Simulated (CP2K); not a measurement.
# NEXAFS of isocyanoethylene from linear-response TDDFT

Aim: the absorption lines of gas-phase isocyanoethylene (C K and N K edges), atom by atom, and how they depend on functional, basis and the core-level correction.

Calculated with CP2K 2026.2; linear-response TDDFT with core-valence separation, all-electron GAPW.

### 1. The structure

Bond lengths: C1–N2 1.170 Å, N2–C3 1.468 Å, C3–C4 1.337 Å, C3–H5 1.084 Å, C4–H6 1.085 Å, C4–H7 1.086 Å. Angles: C1–N2–C3 179.5°, N2–C3–C4 120.6°, N2–C3–H5 118.1°, C4–C3–H5 121.3°, C3–C4–H6 120.9°, C3–C4–H7 121.1°, H6–C4–H7 118.0°.

### 2. Geometry

The start structure is a rough guess, built from the bonding pattern.

Contents of run.inp:

```
&GLOBAL
  PROJECT mol
  RUN_TYPE GEO_OPT
  PRINT_LEVEL LOW
  PREFERRED_DIAG_LIBRARY SCALAPACK
&END GLOBAL
&MOTION
  &GEO_OPT
    OPTIMIZER BFGS
    MAX_ITER 60
    MAX_FORCE 6.0E-4
    MAX_DR 6.0E-3
    RMS_DR 3.0E-3
  &END GEO_OPT
&END MOTION
&FORCE_EVAL
  &DFT
    BASIS_SET_FILE_NAME BASIS_MOLOPT_UZH
    POTENTIAL_FILE_NAME POTENTIAL_UZH
    CHARGE 0
    &MGRID
      CUTOFF 320
      REL_CUTOFF 40
    &END MGRID
    &SCF
      EPS_SCF 1.0E-6
      MAX_SCF 60
    &END SCF
    &XC
      &XC_FUNCTIONAL PBE
      &END XC_FUNCTIONAL
    &END XC
  &END DFT
  &SUBSYS
    &CELL
      ABC 12 12 12
      PERIODIC XYZ
    &END CELL
    &TOPOLOGY
      &CENTER_COORDINATES
      &END CENTER_COORDINATES
    &END TOPOLOGY
    &COORD
      C     0.279900   -0.275200    2.517500
      N     0.209200    0.061800    1.398800
      C     0.124200    0.496700   -0.000300
      C    -0.224500   -0.365100   -0.961200
      H     0.351700    1.532200   -0.228000
      H    -0.288900   -0.049100   -1.996700
      H    -0.451700   -1.401300   -0.730100
    &END COORD
    &KIND C
      BASIS_SET TZV2P-MOLOPT-PBE-GTH-q4
      POTENTIAL GTH-PBE-q4
    &END KIND
    &KIND N
      BASIS_SET TZV2P-MOLOPT-PBE-GTH-q5
      POTENTIAL GTH-PBE-q5
    &END KIND
    &KIND H
      BASIS_SET TZV2P-MOLOPT-PBE-GTH-q1
      POTENTIAL GTH-PBE-q1
    &END KIND
  &END SUBSYS
&END FORCE_EVAL
```

Launch:

```bash
> OMP_NUM_THREADS=2 cp2k.psmp -i run.inp -o run.out
```

Numbers of over 12 decimals in the logs are rounded to 6 here.

The program printed:

```text
 [... set-up and first SCF ...]
    15 DIIS/Diag.  0.12E-05    1.0     0.00000085       -28.6972417367 -1.46E-11
  *** SCF run converged in    15 steps ***
  Electronic density on regular grids:        -20.0000000002       -0.0000000002
  Core density on regular grids:               19.9999999986       -0.0000000014
  Total charge density on r-space grids:       -0.0000000016
  Total charge density g-space grids:          -0.0000000016
  Overlap energy of the core charge distribution:               6.94676e-06
[...]
Total charge density on r-space grids:       -0.0000000013
  Total charge density g-space grids:          -0.0000000013
  Overlap energy of the core charge distribution:               5.29508e-06
  Self energy of the core charge distribution:                -69.061571
  Core Hamiltonian energy:                                     20.991359
  Hartree energy:                                              28.024036
  Exchange-correlation energy:                                 -8.656715
  Total energy:                                               -28.702886
 ENERGY| Total FORCE_EVAL ( QS ) energy [hartree]            -28.702886
```

Run time: 3 min. Hardware: 2 threads of Arm Neoverse V2, shared host; peak memory 0.97 GiB.

The optimisation converged. Bond lengths (Å): C1–N2 1.186, N2–C3 1.381, C3–C4 1.338, C–H 1.088 to 1.090.

### 3. C K edge, PBEh(45%), aug-cc-pVDZ

One atom of each bonding pattern is excited: C1 (bonded to N), C3 (bonded to C, N and H) and C4 (bonded to C and 2 H).

Contents of run.inp:

```
&GLOBAL
  PROJECT mol
  RUN_TYPE ENERGY
  PRINT_LEVEL LOW
  PREFERRED_DIAG_LIBRARY SCALAPACK
&END GLOBAL
&FORCE_EVAL
  &DFT
    BASIS_SET_FILE_NAME EMSL_BASIS_SETS
    POTENTIAL_FILE_NAME POTENTIAL
    AUTO_BASIS RI_XAS MEDIUM
    CHARGE 0
    &MGRID
      CUTOFF 300
      REL_CUTOFF 50
      NGRIDS 5
    &END MGRID
    &QS
      METHOD GAPW
    &END QS
    &POISSON
      PERIODIC NONE
      PSOLVER WAVELET
    &END POISSON
    &SCF
      SCF_GUESS ATOMIC
      EPS_SCF 1.0E-07
      MAX_SCF 60
    &END SCF
    &XC
      &XC_FUNCTIONAL
        &HYB_GGA_XC_PBEH
          _BETA 0.45
        &END HYB_GGA_XC_PBEH
      &END XC_FUNCTIONAL
      &HF
        FRACTION 0.45
        &MEMORY
          MAX_MEMORY 4800
        &END MEMORY
      &END HF
    &END XC
    &XAS_TDP
      &DONOR_STATES
        DEFINE_EXCITED BY_INDEX
        ATOM_LIST 1 3 4
        STATE_TYPES 1s 1s 1s
        N_SEARCH 4
        LOCALIZE
      &END DONOR_STATES
      TAMM_DANCOFF T
      N_EXCITED 30
      GRID C 150 200
      &KERNEL
        RI_REGION 3
        &XC_FUNCTIONAL
          &HYB_GGA_XC_PBEH
            _BETA 0.45
          &END HYB_GGA_XC_PBEH
        &END XC_FUNCTIONAL
        &EXACT_EXCHANGE
          FRACTION 0.45
        &END EXACT_EXCHANGE
      &END KERNEL
    &END XAS_TDP
    &LOCALIZE
    &END LOCALIZE
  &END DFT
  &SUBSYS
    &CELL
      ABC 13 13 13
      PERIODIC NONE
    &END CELL
    &TOPOLOGY
      &CENTER_COORDINATES
      &END CENTER_COORDINATES
    &END TOPOLOGY
    &COORD
      C     0.267289   -0.170334    2.503658
      N     0.187877    0.087605    1.348457
      C     0.116097    0.455311    0.018789
      C    -0.217428   -0.394412   -0.960117
      H     0.355419    1.502843   -0.166935
      H    -0.255990   -0.044176   -1.989196
      H    -0.453262   -1.436836   -0.754655
    &END COORD
    &KIND C
      BASIS_SET aug-cc-pVDZ
      POTENTIAL ALL
    &END KIND
    &KIND N
      BASIS_SET aug-cc-pVDZ
      POTENTIAL ALL
    &END KIND
    &KIND H
      BASIS_SET aug-cc-pVDZ
      POTENTIAL ALL
    &END KIND
  &END SUBSYS
&END FORCE_EVAL
```

The program printed:

```text
[banner, memory and clock lines left out]
 [... set-up lines ...]
 [... banner ...]
 TOTAL NUMBERS AND MAXIMUM NUMBERS
  Total number of            - Atomic kinds:                                   3
                             - Atoms:                                          7
                             - Shell sets:                                    47
                             - Shells:                                        51
                             - Primitive Cartesian functions:                 89
                             - Cartesian basis functions:                    127
                             - Spherical basis functions:                    119
  Maximum angular momentum of the orbital basis functions:                     2
 SCF PARAMETERS         Density guess:                                    ATOMIC
                        max_scf:                                              60
                        max_scf_history:                                       0
                        max_diis:                                              4
                        eps_scf:                                        1.00E-07
                        eps_scf_history:                                0.00E+00
                        eps_diis:                                       1.00E-01
                        eps_eigval:                                     1.00E-05
                        level_shift [a.u.]:                             0.000000
                        Mixing method:                           DIRECT_P_MIXING
                        No outer SCF
 Extrapolation method: initial_guess
 Number of electrons:                                                         28
 Number of occupied orbitals:                                                 14
 Number of molecular orbitals:                                                14
 Number of orbital functions:                                                119
 Number of independent orbital functions:                                    119
 SCF WAVEFUNCTION OPTIMIZATION
  Step     Update method      Time    Convergence         Total energy    Change
     1 P_Mix/Diag. 0.40E+00    5.3     0.61184011      -171.4507997138 -1.71E+02
     2 P_Mix/Diag. 0.40E+00    2.1     0.34602742      -170.9920785722  4.59E-01
     3 P_Mix/Diag. 0.40E+00    2.1     0.20833752      -170.7949480256  1.97E-01
     4 P_Mix/Diag. 0.40E+00    2.1     0.12363035      -170.7063862123  8.86E-02
     5 P_Mix/Diag. 0.40E+00    2.1     0.07335618      -170.6643512318  4.20E-02
     6 DIIS/Diag.  0.45E-02    2.1     0.06787274      -170.6432621353  2.11E-02
     7 DIIS/Diag.  0.92E-03    2.0     0.00136391      -170.6178067329  2.55E-02
     8 DIIS/Diag.  0.42E-03    2.1     0.00047301      -170.6178081467 -1.41E-06
     9 DIIS/Diag.  0.49E-03    2.1     0.00048005      -170.6178081598 -1.31E-08
    10 DIIS/Diag.  0.14E-03    2.1     0.00016942      -170.6178082635 -1.04E-07
    11 DIIS/Diag.  0.20E-04    2.1     0.00002750      -170.6178082824 -1.90E-08
    12 DIIS/Diag.  0.16E-04    2.1     0.00000861      -170.6178082827 -3.09E-10
    13 DIIS/Diag.  0.35E-05    2.0     0.00000264      -170.6178082829 -1.21E-10
    14 DIIS/Diag.  0.10E-05    2.1     0.00000115      -170.6178082829 -1.09E-11
    15 DIIS/Diag.  0.30E-06    2.1     0.00000023      -170.6178082829 -1.53E-12
    16 DIIS/Diag.  0.37E-06    2.1     0.00000012      -170.6178082829  1.42E-13
    17 DIIS/Diag.  0.18E-06    2.1     0.00000006      -170.6178082829 -3.41E-13
  *** SCF run converged in    17 steps ***
  Electronic density on regular grids:        -20.5476543835        7.4523456165
  Core density on regular grids:               28.0000000000       -0.0000000000
  Hard and soft densities (Lebedev):         -131.8835180007     -124.4311721816
  Total Rho_soft + Rho1_hard - Rho1_soft      -28.0000002026
  Total charge density (r-space):              -0.0000002026
  Total Rho_soft + Rho0_soft (g-space):        -0.0000002421
  Overlap energy of the core charge distribution:               2.11103e-05
  Self energy of the core charge distribution:               -139.369238
  Core Hamiltonian energy:                                    -28.285539
  Hartree energy:                                              54.172134
  Exchange-correlation energy:                                 -5.310925
  Hartree-Fock Exchange energy:                               -10.389105
  GAPW| Exc from hard and soft atomic rho1:                    -8.256233
  GAPW| local Eh = 1 center integrals:                        -33.178924
  Total energy:                                              -170.617808
  !===========================================================================!
  !                              XAS TDP                                      !
  !    Starting TDDFPT driven X-rays absorption spectroscopy calculations     !
  !===========================================================================!
  # Create and initialize the XAS_TDP environment
 LOCALIZE| The spread relative to a set of orbitals is computed
 LOCALIZE| Orbitals to be localized: Those with index between          1 and        4
 LOCALIZE| Spread defined by the Berry phase operator
 LOCALIZE| Optimal unitary transformation generated by Jacobi algorithm
  XAS_TDP| Reference calculation: Restricted Closed-Shell Kohn-Sham
  XAS_TDP| Tamm-Dancoff Approximation (TDA): On
  XAS_TDP| Transition Dipole Representation: VELOCITY
  XAS_TDP| EPS_PGF_XAS: 1.0E-05 (= EPS_PGF_ORB)
  XAS_TDP| EPS_FILTER: 1.0E-10
  XAS_TDP| Radial Grid(s) Info: Kind,  na,  nr
                                   C, 150, 200
  XAS_TDP| RI Region's Radius:  3.00 Ang
  XAS_TDP| XC Kernel Functional(s) used for the kernel:
 [... set-up lines ...]
  XAS_TDP| Exact Exchange Kernel: Yes
  EXACT_EXCHANGE| Scale: 0.450
  EXACT_EXCHANGE| Potential : Coulomb
  EXACT_EXCHANGE| EPS_SCREENING: 1.0E-08
  XAS_TDP| Overlap matrix occupation:  1.00
  # Localizing core orbitals for better identification
    Spread Functional     sum_in -w_i ln(|z_in|^2)    sum_in w_i(1-|z_in|^2)
                          sum_in w_i(1-|z_in|^2)/n
    Initial Spread (Berry) :                 0.3675324149        0.3671581031
                                             0.0917895258
    Localization by iterative Jacobi rotation
    Localization  for spin   1 converged in      2 iterations
    Spread Functional     sum_in -w_i ln(|z_in|^2)    sum_in w_i(1-|z_in|^2)
                          sum_in w_i(1-|z_in|^2)/n
    Total Spread (Berry) :                   0.3660603035        0.3656891644
                                             0.0914222911
  # Diagonalize localized MOs wrt the KS matrix in the subspace of each excited
    atom for better donor state identification.
  # Assign the relevant subset of the    4  lowest energy MOs to excited atoms
                    Associated    Associated        Distance to   MO spread (Ang^2)
  Spin  MO index    atom index     atom kind    MO center (Ang)   -w_i ln(|z_ij|^2)
     1         2             3             C          1.338E-04           2.756E-02
     1         3             1             C          4.181E-04           2.752E-02
     1         4             4             C          1.551E-05           2.757E-02
  # Integrating the xc kernel on the atomic grids ...
      Excited atom, natoms in RI_REGION:
                 1                    3
                 3                    7
                 4                    6
  # Computing the RI 3-center Coulomb integrals ...
  # Computing the RI 3-center Exchange integrals for batch    1(/   2) of 2 atoms of kind: C
  # Start of calculations for donor state of type 1s for atom   3 of kind C
    The following localized MO(s) have been associated with the donor state(s)
    based on the overlap with the components of a minimal STO basis:
                                             Spin   MO index     overlap(sum)
                                                1          2          0.99340
    The next best overlap for spin 1 is 0.00000 for MO with index    1
    Mulliken population analysis retricted to the associated MO(s) yields:
                                                  Spin  MO index     charge
                                                     1         2      0.993
    Calculations done:
    First singlet XAS excitation energy (eV):                282.195537
  # Start of calculations for donor state of type 1s for atom   4 of kind C
    The following localized MO(s) have been associated with the donor state(s)
    based on the overlap with the components of a minimal STO basis:
                                             Spin   MO index     overlap(sum)
                                                1          4          0.99037
    The next best overlap for spin 1 is 0.00000 for MO with index    1
    Mulliken population analysis retricted to the associated MO(s) yields:
                                                  Spin  MO index     charge
                                                     1         4      0.990
    Calculations done:
    First singlet XAS excitation energy (eV):                280.674810
  # Computing the RI 3-center Exchange integrals for batch    2(/   2) of 1 atoms of kind: C
  # Start of calculations for donor state of type 1s for atom   1 of kind C
    The following localized MO(s) have been associated with the donor state(s)
    based on the overlap with the components of a minimal STO basis:
                                             Spin   MO index     overlap(sum)
                                                1          3          1.00117
    The next best overlap for spin 1 is 0.00000 for MO with index    1
    Mulliken population analysis retricted to the associated MO(s) yields:
                                                  Spin  MO index     charge
                                                     1         3      1.002
    Calculations done:
    First singlet XAS excitation energy (eV):                281.286733
  !===========================================================================!
  !     End of TDDFPT driven X-rays absorption spectroscopy calculations      !
  !===========================================================================!
 ENERGY| Total FORCE_EVAL ( QS ) energy [hartree]           -170.617808
```

Elapsed: 52 s, on 2 threads; peak memory 1.4 GiB; 86 s of CPU time.

119 basis functions. The leading line of an atom is its first one with 35 % of the strongest within 2.5 eV of its lowest line over the strength cut. The first lines with a strength over 0.0015, states within 0.01 eV together:

| atom | energy (eV) | states | strength, one atom |
| --- | --- | --- | --- |
| C1 (bonded to N) | 281.29 | 1 | 0.0651 |
|  | 281.73 | 1 | 0.0709 |
|  | 286.37 | 1 | 0.0030 |
|  | 286.67 | 1 | 0.0020 |
|  | 287.31 | 1 | 0.0071 |
|  | 287.57 | 1 | 0.0031 |
|  | 287.77 | 1 | 0.0030 |
| C3 (bonded to C, N and H) | 282.20 | 1 | 0.0483 |
|  | 285.61 | 1 | 0.0095 |
|  | 286.68 | 1 | 0.0016 |
|  | 286.90 | 1 | 0.0122 |
|  | 287.05 | 1 | 0.0066 |
|  | 287.30 | 1 | 0.0068 |
|  | 287.72 | 1 | 0.0060 |
| C4 (bonded to C and 2 H) | 280.68 | 1 | 0.0510 |
|  | 284.56 | 1 | 0.0067 |
|  | 285.05 | 1 | 0.0168 |
|  | 285.78 | 1 | 0.0073 |
|  | 286.17 | 1 | 0.0069 |
|  | 286.73 | 1 | 0.0034 |
|  | 287.08 | 1 | 0.0024 |

On this uncorrected scale the thresholds (GW2X ionisation energy less its shift, from the run below) lie at C1 287.5, C3 288.2 and C4 286.9 eV; lines above them are discretised continuum.

Broadened with Gaussians of full width 0.5 eV, alike atoms added (oscillator strength per eV; rows of zeros left out):

| E (eV) | sum | C1 | C3 | C4 |
| --- | --- | --- | --- | --- |
| 280.00 | 0.001 | 0.000 | 0.000 | 0.001 |
| 280.25 | 0.013 | 0.000 | 0.000 | 0.013 |
| 280.50 | 0.068 | 0.000 | 0.000 | 0.068 |
| 280.75 | 0.095 | 0.005 | 0.000 | 0.090 |
| 281.00 | 0.080 | 0.050 | 0.000 | 0.030 |
| 281.25 | 0.133 | 0.130 | 0.000 | 0.003 |
| 281.50 | 0.149 | 0.149 | 0.000 | 0.000 |
| 281.75 | 0.154 | 0.143 | 0.010 | 0.000 |
| 282.00 | 0.119 | 0.060 | 0.059 | 0.000 |
| 282.25 | 0.094 | 0.007 | 0.087 | 0.000 |
| 282.50 | 0.033 | 0.000 | 0.033 | 0.000 |
| 282.75 | 0.003 | 0.000 | 0.003 | 0.000 |
| 284.25 | 0.004 | 0.000 | 0.000 | 0.004 |
| 284.50 | 0.013 | 0.000 | 0.000 | 0.013 |
| 284.75 | 0.020 | 0.000 | 0.000 | 0.020 |
| 285.00 | 0.032 | 0.000 | 0.000 | 0.032 |
| 285.25 | 0.025 | 0.000 | 0.004 | 0.021 |
| 285.50 | 0.025 | 0.000 | 0.015 | 0.010 |
| 285.75 | 0.031 | 0.000 | 0.014 | 0.016 |
| 286.00 | 0.025 | 0.002 | 0.003 | 0.019 |
| 286.25 | 0.022 | 0.006 | 0.001 | 0.015 |
| 286.50 | 0.023 | 0.008 | 0.006 | 0.009 |
| 286.75 | 0.042 | 0.006 | 0.026 | 0.010 |
| 287.00 | 0.062 | 0.007 | 0.038 | 0.016 |
| 287.25 | 0.065 | 0.015 | 0.028 | 0.022 |
| 287.50 | 0.052 | 0.017 | 0.020 | 0.015 |
| 287.75 | 0.056 | 0.011 | 0.027 | 0.017 |
| 288.00 | 0.050 | 0.005 | 0.026 | 0.019 |
| 288.25 | 0.040 | 0.005 | 0.025 | 0.010 |
| 288.50 | 0.039 | 0.008 | 0.026 | 0.005 |
| 288.75 | 0.036 | 0.009 | 0.023 | 0.004 |
| 289.00 | 0.028 | 0.009 | 0.016 | 0.002 |
| 289.25 | 0.026 | 0.007 | 0.017 | 0.001 |
| 289.50 | 0.025 | 0.010 | 0.012 | 0.003 |
| 289.75 | 0.023 | 0.013 | 0.008 | 0.002 |
| 290.00 | 0.017 | 0.008 | 0.006 | 0.003 |
| 290.25 | 0.011 | 0.003 | 0.005 | 0.003 |
| 290.50 | 0.017 | 0.005 | 0.008 | 0.004 |
| 290.75 | 0.035 | 0.018 | 0.012 | 0.005 |
| 291.00 | 0.029 | 0.021 | 0.006 | 0.002 |
| 291.25 | 0.013 | 0.007 | 0.004 | 0.001 |
| 291.50 | 0.013 | 0.001 | 0.007 | 0.005 |
| 291.75 | 0.020 | 0.003 | 0.005 | 0.012 |
| 292.00 | 0.030 | 0.008 | 0.009 | 0.013 |
| 292.25 | 0.033 | 0.006 | 0.023 | 0.004 |
| 292.50 | 0.022 | 0.003 | 0.018 | 0.001 |
| 292.75 | 0.026 | 0.006 | 0.012 | 0.008 |
| 293.00 | 0.063 | 0.008 | 0.022 | 0.034 |
| 293.25 | 0.073 | 0.006 | 0.019 | 0.049 |
| 293.50 | 0.048 | 0.008 | 0.020 | 0.020 |
| 293.75 | 0.055 | 0.010 | 0.041 | 0.004 |
| 294.00 | 0.044 | 0.007 | 0.029 | 0.008 |

(Part 1 of 3 ends here.)

[Banner, clock and machine lines of the logs are left out without a mark of their own.]

[Logs are printed without paths, hosts, clocks, repeated set-up lines and the standing remarks that a program may print on its own settings, such as how far it seeks lower states.]

[Hosts, paths, dates, database ids (printed as entryN), source tags and the programs' standing remarks are cut or masked in the printed files.]
